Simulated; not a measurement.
## Current across vacuum gaps: Ag(100) / 4.0 Å vacuum / Ag(100) and others

Aim: how fast does the conductance fall with the vacuum gap, starting from Ag(100) / 4.0 Å vacuum / Ag(100)?

Program: an electronic-structure code. Level of theory: plane-wave DFT, PBE, PAW files; density and current solved under bias between two reservoirs (Landauer), atoms on ideal sites. Results are calculated unless marked as measured.

### 1. Starting point

The cell holds 24 atoms: 24 Ag. Its edges and angles: a = 2.889 Å, b = 2.889 Å, c = 62.948 Å, α = 90.0°, β = 90.0°, γ = 90.0°. It derives from Ag. Regions: left lead, 12 atoms (12 Ag); right lead, 12 atoms (12 Ag). Vacuum lies along c.

### 2. Gap of 4.0 Å

The density is solved on a 7×7 mesh with one point along the slab's normal, since vacuum closes the cell; the transmission takes a finer 14×14 mesh, because tunnelling weighs small parts of the zone. The current is taken at 300 K, and the energy step of 0.036 eV resolves that Fermi function; the density is filled with the wider smearing of 0.1 eV, which the coarser mesh needs. The outer part of each lead acts as a reservoir.

File input.yaml:

```yaml
crystal:
  lattice:
    - [2.8893797293, 0.0, 0.0]
    - [0.0, 2.8893797293, 0.0]
    - [0.0, 0.0, 62.9482]
  atoms:
    - { symbol: Ag, position: [0.0, 0.0, 0.1112025443] }
    - { symbol: Ag, position: [0.5, 0.5, 0.1436593898] }
    - { symbol: Ag, position: [0.0, 0.0, 0.1761162353] }
    - { symbol: Ag, position: [0.5, 0.5, 0.2085730807] }
    - { symbol: Ag, position: [0.0, 0.0, 0.2410299262] }
    - { symbol: Ag, position: [0.5, 0.5, 0.2734867717] }
    - { symbol: Ag, position: [0.0, 0.0, 0.3059436171] }
    - { symbol: Ag, position: [0.5, 0.5, 0.3384004626] }
    - { symbol: Ag, position: [0.0, 0.0, 0.3708573081] }
    - { symbol: Ag, position: [0.5, 0.5, 0.4033141535] }
    - { symbol: Ag, position: [0.0, 0.0, 0.435770999] }
    - { symbol: Ag, position: [0.5, 0.5, 0.4682278445] }
    - { symbol: Ag, position: [0.5, 0.5, 0.5317721555] }
    - { symbol: Ag, position: [0.0, 0.0, 0.564229001] }
    - { symbol: Ag, position: [0.5, 0.5, 0.5966858465] }
    - { symbol: Ag, position: [0.0, 0.0, 0.6291426919] }
    - { symbol: Ag, position: [0.5, 0.5, 0.6615995374] }
    - { symbol: Ag, position: [0.0, 0.0, 0.6940563829] }
    - { symbol: Ag, position: [0.5, 0.5, 0.7265132283] }
    - { symbol: Ag, position: [0.0, 0.0, 0.7589700738] }
    - { symbol: Ag, position: [0.5, 0.5, 0.7914269193] }
    - { symbol: Ag, position: [0.0, 0.0, 0.8238837647] }
    - { symbol: Ag, position: [0.5, 0.5, 0.8563406102] }
    - { symbol: Ag, position: [0.0, 0.0, 0.8887974557] }
kpoints:
  mp_grid: { grid: [7, 7, 1] }
hamiltonian:
  xc: pbe
scf:
  occupations: { method: fermi_dirac, width: 0.1 }
  max_iter: 80
output:
  current_voltage:
    leads: [[5, 7], [17, 19]]
    bias: [0.4, 0.8]
    kmesh: [14, 14]
    de: 0.036
    electrode_ends: [11, 12]
  write_potential: true
  write_density: true
  volumetric_format: npy
  elf: true
```

Command:

```bash
> dft run input.yaml --threads 4 --pin off --max-ram 15360MiB --backend cpu --events-out ev --progress --plain --runs-dir out
```

Numbers of over 12 decimals in the logs are rounded to 6 here.

Log:

```text
Engine: dft, aarch64-unknown-linux-gnu
Pseudopotentials: kind: paw
Pseudopotential: Ag, paw, valence charge 19, recommended cutoff 420 eV (normal), Ag.paw
Functional definition: PBE
  parameter kappa = 0.804
  parameter beta = 0.066725
  exchange = pbe_x(kappa = kappa, mu = beta*pi^2/3)
  correlation = pbe_c(beta = beta)
Crystal: 24 atoms, lattice volume = 525.524 Å³
Basis set: ecut = 420 eV, 10199 PW (Γ)
Bands: 274, of which v1, the nominal top of the filled ones, is band 228 counted from 1 (227 counted from 0)
Symmetry: 16 space group operations
Space group: P4/mmm (ITA 123), of the structure as read, at distance tolerance 8.1e-5 Å
k-points: 10 of 49
Non-local potential: Ag, projectors of the file, l = 0: 3, l = 1: 2, l = 2: 2, l = 3: 1
PAW form: soft (Blöchl's): semilocal exchange-correlation on the pseudo side does not see the compensation charge
PAW one-centre angular grid: Ag, 590 points (default); XC on 64 Gauss nodes
Initial density: superposition of atomic densities (neutral atoms: chi_scale 0, normalization atom), corrected by the library's trained network
Initial wavefunctions: pseudopotential atomic-orbital guess
Functional: x = pbe(κ = 0.804, μ = 0.219515), c = pbe(β = 0.066725)
SCF iter   1: F=—  HF=-182171.948394 eV  |F-HF|=—  |Δ(HF+E_count)|=         —  Δρ=1.77e-3  dr2=2.10e0  ethr=1.77e-3  ⟨swp⟩=5.2  Hψ=8820  notcnv=0  defer=235
preconditioner: auto → LDOS  [metal: Δε(μ)=0.074 eV  Ē_g=10.299 eV  σ=0.100 eV  W_gap=0.18  n_scr=176 (ndim 8)  ℏωp=26.3 eV  f_vac=0.203  D(μ)=5.30/eV (n_scr^D=26)  β→1.0]
SCF iter   2: F=—  HF=-182171.914589 eV  |F-HF|=—  |Δ(HF+E_count)|=   3.38e-2  Δρ=1.05e-3  dr2=1.86e-2  ethr=4.61e-4  ⟨swp⟩=1.8  Hψ=3357  notcnv=0  defer=249
SCF iter   3: F=—  HF=-182171.908375 eV  |F-HF|=—  |Δ(HF+E_count)|=   6.21e-3  Δρ=7.59e-4  dr2=6.11e-3  ethr=4.08e-6  ⟨swp⟩=3.1  Hψ=5289  notcnv=0  defer=249
SCF iter   4: F=—  HF=-182171.907278 eV  |F-HF|=—  |Δ(HF+E_count)|=   1.10e-3  Δρ=1.89e-4  dr2=9.51e-4  ethr=1.34e-6  ⟨swp⟩=2.2  Hψ=3713  notcnv=0  defer=249
SCF iter   5: F=—  HF=-182171.907161 eV  |F-HF|=—  |Δ(HF+E_count)|=   1.16e-4  Δρ=6.90e-5  dr2=5.76e-5  ethr=2.09e-7  ⟨swp⟩=2.4  Hψ=3652  notcnv=0  defer=249
SCF iter   6: F=—  HF=-182171.907175 eV  |F-HF|=—  |Δ(HF+E_count)|=   1.36e-5  Δρ=1.18e-5  dr2=1.94e-6  ethr=1.26e-8  ⟨swp⟩=2.1  Hψ=3993  notcnv=0  defer=249
SCF iter   7: F=—  HF=-182171.907175 eV  |F-HF|=—  |Δ(HF+E_count)|=   1.71e-7  Δρ=4.17e-6  dr2=2.12e-7  ethr=4.25e-10  ⟨swp⟩=2.0  Hψ=3965  notcnv=0  defer=249
SCF iter   8: F=-182171.907175 eV  HF=-182171.907175 eV  |F-HF|=6.61e-9  |Δ(HF+E_count)|=   3.32e-8  Δρ=1.46e-6  dr2=1.92e-8  ethr=2.19e-11  ⟨swp⟩=12.2  Hψ=11921  notcnv=0
SCF 1 converged in 8 iterations: F = -182171.907175 eV  dr2 = 1.92e-8
  greatest PAW one-centre occupation: 1.000 electrons in one spin orbital (limit 2), on the Ag atom at site 21 (counted from 0), in its partial waves of l = 0
bias +0 V, iteration  1: dr2 6.05e-2 eV, mean Fermi level 12.6005 eV
bias +0 V, iteration  2: dr2 7.54e-3 eV, mean Fermi level 12.5961 eV
bias +0 V, iteration  3: dr2 2.28e-4 eV, mean Fermi level 12.5984 eV
bias +0 V, iteration  4: dr2 3.08e-5 eV, mean Fermi level 12.5992 eV
bias +0 V, iteration  5: dr2 2.07e-6 eV, mean Fermi level 12.5996 eV
bias +0 V, iteration  6: dr2 1.83e-7 eV, mean Fermi level 12.5998 eV
bias +0 V, iteration  7: dr2 2.99e-8 eV, mean Fermi level 12.5999 eV
bias +0.4 V, iteration  1: dr2 1.26e1 eV, mean Fermi level 12.6123 eV
bias +0.4 V, iteration  2: dr2 2.03e0 eV, mean Fermi level 12.6027 eV
bias +0.4 V, iteration  3: dr2 4.86e-4 eV, mean Fermi level 12.6017 eV
bias +0.4 V, iteration  4: dr2 1.75e-4 eV, mean Fermi level 12.6010 eV
bias +0.4 V, iteration  5: dr2 2.22e-5 eV, mean Fermi level 12.6013 eV
bias +0.4 V, iteration  6: dr2 2.06e-6 eV, mean Fermi level 12.6012 eV
bias +0.4 V, iteration  7: dr2 2.33e-7 eV, mean Fermi level 12.6012 eV
bias +0.4 V, iteration  8: dr2 1.53e-8 eV, mean Fermi level 12.6012 eV
bias +0.8 V, iteration  1: dr2 1.35e-3 eV, mean Fermi level 12.6020 eV
bias +0.8 V, iteration  2: dr2 1.70e-4 eV, mean Fermi level 12.6011 eV
bias +0.8 V, iteration  3: dr2 1.02e-5 eV, mean Fermi level 12.6008 eV
bias +0.8 V, iteration  4: dr2 8.27e-6 eV, mean Fermi level 12.6009 eV
bias +0.8 V, iteration  5: dr2 2.24e-7 eV, mean Fermi level 12.6007 eV
bias +0.8 V, iteration  6: dr2 3.36e-8 eV, mean Fermi level 12.6007 eV
transmission: 116 of 1152 steps passed
transmission: 236 of 1152 steps passed
[...]
transmission: 1152 of 1152 steps passed
WARN: The output density's exchange-correlation potential varies sharply where the density is thin. Do not read a vacuum level from v_tot or v_xc, or from such a field of the output density. On a cell that repeats whose density bears no net charge and no dipole along the vacuum's axis use v_es (v_loc + v_h of the components); under efield.dipole_correction with no amplitude use v_es + v_field, which holds any externa [...]
SCF converged after 8 iterations
Free energy (F): -182171.907175 eV
Harris-Foulkes:  -182171.907175 eV  (|F-HF|=6.61e-9)
Internal energy: -182171.733051 eV  (E = F + TS)
E sigma→0 (E₀):  -182171.820113 eV
Entropy (-TS):   -0.174124 eV (-7.255 meV/atom)
Fermi energy:    12.586035 eV
--- Per-component energies (eV) ---
  E_band       = -7775.800450
  E_kinetic    = 12659.385929
  E_local      = -794121.244871  (includes V_loc(G=0)·N_el)
  E_nonlocal   = 1920.036551
  E_hartree    = 393641.075593
  E_xc         = -4437.461072
  E_vxc        = -5638.299900  (∫ρ·V_xc dr)
  E_paw        = -93649.102065  (= ΣΔE_a)
  E_vpaw       = -9877.878198  (= ΣTr[D̂ρ^β])
  E_aug_tail   = 0.007847  (compensation charges beyond the density's cutoff)
  E_ewald      = 301815.569035
  E_smearing   = -0.174124  (= −TS)
  E_closure    = 0.000000  (closes the sum)
  Σ components = -182171.907175   (vs F -182171.907175, Δ=0.00e0)
--- Band table (eV; the first three rows and the last of 10) ---
  k-point 0: bands = [... 224 lower, 9.7458, 9.7458, 9.7953, 9.7953, 9.7973, 9.7973, 9.8199, 9.9991, ... 42 higher]
  k-point 1: bands = [... 224 lower, 9.7567, 9.7568, 9.7649, 9.7686, 9.9013, 10.0510, 10.6376, 10.8345, ... 42 higher]
  k-point 2: bands = [... 224 lower, 9.6924, 9.6971, 10.1331, 10.2541, 10.9520, 11.1134, 11.8781, 12.0930, ... 42 higher]
  k-point 9: bands = [... 224 lower, 14.8330, 14.8374, 15.2468, 15.2638, 15.4151, 15.4903, 15.8369, 15.8724, ... 42 higher]
--- Current–voltage curve ---
  leads      : [5, 7] from 7.00 to 29.47 and [17, 19] from 33.47 to 55.95 Å, reservoirs outside 21.30 and 41.65
  electrodes : end at 29.47 and 33.47 Å
  density    : 288 bands, filled at a thermal energy of 1.000e-1 eV; current at 300 K
  bias (V)   current (A)   every other point   every other energy   edges, levels   drop (V)   electrons moved   misfit (meV)   iterations
        +0      0.0000e0            0.0000e0             0.0000e0        0.0000e0     +0.000            0.00e0           90.5   7
      +0.4     9.0779e-6           9.2745e-6            9.0745e-6      9.5361e-11     +0.291           7.14e-3           93.3   8
      +0.8     1.8144e-5           1.8544e-5            1.8142e-5      8.6691e-10     +0.578           1.43e-2          101.0   6
  At 0 V the conductance is 2.2852e-5 S, 2.7372e14 S/m².
```

Elapsed: 7 min, on 4 threads of Arm Neoverse V1, shared host; peak memory 4.5 GiB; 26 min of CPU time.

The column dr2 measures how far the density is from self-consistency, as an energy; F and HF (Harris–Foulkes) agree once it is small.

This step gave:

```
free energy                               : -182171.9072 eV
energy at zero smearing                   : -182171.8201 eV
Fermi energy                              : 12.59 eV
conductance at 0 V                        : 2.74e14 S/m²
conductance at 0 V per cell               : 0.2949 G₀
current at 0.4 V                          : 9.08e-6 A
voltage drop at 0.4 V                     : 0.2914 V
current at 0.8 V                          : 1.81e-5 A
voltage drop at 0.8 V                     : 0.5776 V
cell area                                 : 8.349 Å²
I/V at the lowest positive bias, per cell : 0.2929 G₀
```

Cell area 8.349 Å². Table of current through one cell, I by bias:

| bias (V) | current through one cell, I (μA) |
| --- | --- |
| 0.000 | 0 |
| 0.400 | 9.08 |
| 0.800 | 18.1 |

Curves for up to five of the biases; the window between the two Fermi levels is ±V/2. Transmission per spin, zone mean against energy, zero at the mean Fermi level; read off at these points:

| energy (eV) | 0 V | 0.4 V | 0.8 V |
| --- | --- | --- | --- |
| -0.684 | - | - | 0.223 |
| -0.648 | - | - | 0.227 |
| -0.612 | - | - | 0.230 |
| -0.576 | - | - | 0.235 |
| -0.540 | - | - | 0.237 |
| -0.504 | - | - | 0.241 |
| -0.468 | - | 0.245 | 0.244 |
| -0.432 | - | 0.246 | 0.248 |
| -0.396 | - | 0.244 | 0.252 |
| -0.360 | - | 0.254 | 0.256 |
| -0.324 | - | 0.258 | 0.259 |
| -0.288 | 0.263 | 0.262 | 0.261 |
| -0.252 | 0.267 | 0.266 | 0.273 |
| -0.216 | 0.271 | 0.270 | 0.270 |
| -0.180 | 0.274 | 0.274 | 0.273 |
| -0.144 | 0.278 | 0.278 | 0.271 |
| -0.108 | 0.282 | 0.282 | 0.274 |
| -0.072 | 0.286 | 0.287 | 0.283 |
| -0.036 | 0.290 | 0.291 | 0.288 |
| 0.000 | 0.295 | 0.289 | 0.292 |
| 0.036 | 0.299 | 0.290 | 0.296 |
| 0.072 | 0.305 | 0.300 | 0.300 |
| 0.108 | 0.308 | 0.305 | 0.305 |
| 0.144 | 0.305 | 0.309 | 0.309 |
| 0.180 | 0.305 | 0.314 | 0.313 |
| 0.216 | 0.315 | 0.319 | 0.317 |
| 0.252 | 0.320 | 0.323 | 0.322 |
| 0.288 | 0.325 | 0.318 | 0.326 |
| 0.324 | - | 0.322 | 0.330 |
| 0.360 | - | 0.333 | 0.335 |
| 0.396 | - | 0.338 | 0.338 |
| 0.432 | - | 0.342 | 0.333 |
| 0.468 | - | 0.346 | 0.338 |
| 0.504 | - | - | 0.350 |
| 0.540 | - | - | 0.355 |
| 0.576 | - | - | 0.359 |
| 0.612 | - | - | 0.357 |
| 0.648 | - | - | 0.353 |
| 0.684 | - | - | 0.363 |

Open channels of the leads at 0 V, zone mean against energy, zero at the Fermi level:

| energy (eV) | channels left | channels right |
| --- | --- | --- |
| -0.288 | 0.923 | 0.923 |
| -0.252 | 0.923 | 0.923 |
| -0.216 | 0.923 | 0.923 |
| -0.180 | 0.923 | 0.923 |
| -0.144 | 0.883 | 0.883 |
| -0.108 | 0.883 | 0.883 |
| -0.072 | 0.883 | 0.883 |
| -0.036 | 0.923 | 0.923 |
| 0.000 | 0.923 | 0.923 |
| 0.036 | 0.923 | 0.923 |
| 0.072 | 0.923 | 0.923 |
| 0.108 | 0.923 | 0.923 |
| 0.144 | 0.923 | 0.923 |
| 0.180 | 0.883 | 0.883 |
| 0.216 | 0.923 | 0.923 |
| 0.252 | 0.923 | 0.923 |
| 0.288 | 0.923 | 0.923 |

Hartree potential energy less that at 0 V, planar mean against z:

| z (Å) | 0.4 V (eV) | 0.8 V (eV) |
| --- | --- | --- |
| 0.0 | 1.1e-4 | 0.00599 |
| 2.5 | 0.0902 | 0.189 |
| 5.0 | 0.175 | 0.360 |
| 7.5 | 0.196 | 0.392 |
| 10.0 | 0.189 | 0.378 |
| 12.5 | 0.176 | 0.356 |
| 15.0 | 0.162 | 0.324 |
| 17.5 | 0.154 | 0.305 |
| 20.0 | 0.153 | 0.303 |
| 22.5 | 0.142 | 0.282 |
| 25.0 | 0.149 | 0.293 |
| 27.5 | 0.147 | 0.290 |
| 30.0 | 0.148 | 0.294 |
| 32.5 | -0.128 | -0.258 |
| 35.0 | -0.144 | -0.288 |
| 37.5 | -0.150 | -0.299 |
| 40.0 | -0.140 | -0.277 |
| 42.5 | -0.148 | -0.293 |
| 45.0 | -0.148 | -0.296 |
| 47.5 | -0.162 | -0.330 |
| 50.0 | -0.177 | -0.358 |
| 52.5 | -0.189 | -0.384 |
| 55.0 | -0.195 | -0.395 |
| 57.5 | -0.189 | -0.380 |
| 60.0 | -0.106 | -0.211 |
| 62.5 | -0.0161 | -0.0270 |

Electrostatic potential energy in the ca plane at fractional y = 0.000, with atoms of Ag within 0.2 Å of it. With pseudopotentials it is smooth inside the atoms' cores, unlike the true potential.

Values in eV, 5 rows by 16 columns, each cell a mean:
```
 14  15 -10 -18  13  15  -7 -20  11  15  -3 -21   9  17  17  17
 14  14   8   5  14  14   9   4  14  14  10   3  14  17  17  17
 14  14  13  13  14  13  14  12  14  13  14  12  16  17  17  17
 14  14   2  -3  14  14   4  -5  13  14   6  -6  13  17  17  17
 13  15 -14 -21  12  15 -10 -23  10  15  -6 -25   8  16  17  17
```
Columns run along c (16.0 Å, from fractional 0.71 to 0.97 of the cell; values clipped at the 3rd and 97th percentile), rows up along a (2.9 Å). Atoms in or near the plane, at fractional coordinates: Ag at (0.76, 0.00), Ag at (0.82, 0.00), Ag at (0.89, 0.00).

Valence density in the ca plane at fractional y = 0.000, with atoms of Ag within 0.2 Å of it. It is the smooth field of the valence electrons, not physical close to the nuclei.

Ten steps, logarithmic in the rise over the least value, from '0' (0 e/Å³) to '9' (19 e/Å³), each cell a mean:
```
21001258986210011479963110113799731000000000
11111136763111111357642111112566521000000000
11111112332111111123321111111233210000000000
11111111111111111111111111111111100000000000
11111112221111111112211111111122110000000000
11111124542111111245531111112355310000000000
11111247875211111478862111113688631000000000
21001269996210012589973100114799841000000000
```
Columns run along c (16.0 Å, from fractional 0.71 to 0.97 of the cell), rows up along a (2.9 Å). Atoms in or near the plane, at fractional coordinates: Ag at (0.76, 0.00), Ag at (0.82, 0.00), Ag at (0.89, 0.00).

ELF in the ca plane at fractional y = 0.000, with atoms of Ag within 0.2 Å of it. It is the smooth field of the valence electrons, not physical close to the nuclei.

Ten even steps from '0' (0.00) to '9' (0.82), each cell a mean:
```
22222257975221122478863211123688642100000000
22222235653222222246542221122456421100000000
22222222322222222223322221222233221100000000
22222222222222222222222221222222211100000000
22222222222222222222222221222222221100000000
22222224442222222234432221122344321100000000
22222246764222222367752211123577632100000000
21112258985221112479963211124699742110000000
```
Columns run along c (16.0 Å, from fractional 0.71 to 0.97 of the cell), rows up along a (2.9 Å). Atoms in or near the plane, at fractional coordinates: Ag at (0.76, 0.00), Ag at (0.82, 0.00), Ag at (0.89, 0.00).

I/V at 0.4 V is 0.2929 G0 per cell.

By hand: at 0.8 V the transmission averages 0.293 per spin between −V/2 and V/2, so I ≈ G0 T V = 7.748×10⁻⁵ S × 0.293 × 0.8 V = 1.8e-5 A, against 1.8e-5 A from the program's sum.

(Part 1 of 2 ends here.)

[Logs are printed without paths, hosts, clocks, repeated set-up lines and the standing remarks that a program may print on its own settings, such as how far it seeks lower states.]

[Hosts, paths, dates, database ids (printed as entryN), source tags and the programs' standing remarks are cut or masked in the printed files.]
